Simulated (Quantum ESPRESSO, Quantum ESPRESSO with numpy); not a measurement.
Entries from a set of simulations; values are calculated unless marked as measured.

### LaP (invented, zincblende type): band edges, effective masses and transport

Symmetry: F-43m, No. 216, cubic system. Conventional cell: a = 6.628 Å, b = 6.628 Å, c = 6.628 Å, α = 90.00°, β = 90.00°, γ = 90.00°. La has 4 P at 2.87 Å nearest. P has 4 La at 2.87 Å nearest. Farther neighbours are not listed.

```yaml
method: DFT PBE, scalar-relativistic, plane waves, SSSP efficiency pseudopotentials
program: Quantum ESPRESSO 7.5 and Quantum ESPRESSO with numpy post-processing
settings_of_one_run: cutoff 45 Ry, 6×6×6 k-mesh, fixed occupations, SCF threshold 1.00e-11 Ry
cost: 8 runs, 8.6 min in all on 4 MPI ranks of AMD EPYC 9R14 (Zen 4), shared host (the runs of this entry)
notes: The structure was built from a prototype and need not be the compound’s stable phase. A second conduction valley lies only 0.001 eV higher, about kT at 300 K or less and within the error of the functional, so it shares the electrons and the place of the minimum is not settled. Semilocal functionals usually give gaps that are too small, and light masses that are too light along with them. Spin–orbit coupling is left out, which can shift and split bands of the heavier elements. The structure was built on a prototype and is not known to exist; its stability against other structures was not tested.
gap: 1.522 eV, direct
valence_band_maximum: k = (0.24, -0.5, -0.26)
conduction_band_minimum: W
electron_masses_m: 1.34, 1.34, 3.64
electron_valleys: 6
hole_masses_m: 0.783, 0.791, 51
hole_valleys: 12
seebeck_coefficient_at_300_k_n_type_1e19_cm_minus3_x_y_z: -559, -559, -559 µV/K
seebeck_coefficient_at_300_k_p_type_1e19_cm_minus3_x_y_z: 537, 537, 537 µV/K
```

LaP (invented, zincblende type) has a direct gap of 1.52 eV at this level, from k = (0.24, -0.5, -0.26) to W, with conductivity masses of 1.7 mₑ (from the curvature) for electrons and 1.2 mₑ for holes. The conduction valley is anisotropic: its heaviest mass is 2.7 times its lightest.

[Launcher and loader lines and one remark on files are left out of these logs.]

[Logs are printed without paths, hosts, clocks, repeated set-up lines and the standing remarks that a program may print on its own settings, such as how far it seeks lower states.]

[Hosts, paths, dates, database ids (printed as entryN), source tags and the programs' standing remarks are cut or masked in the printed files.]
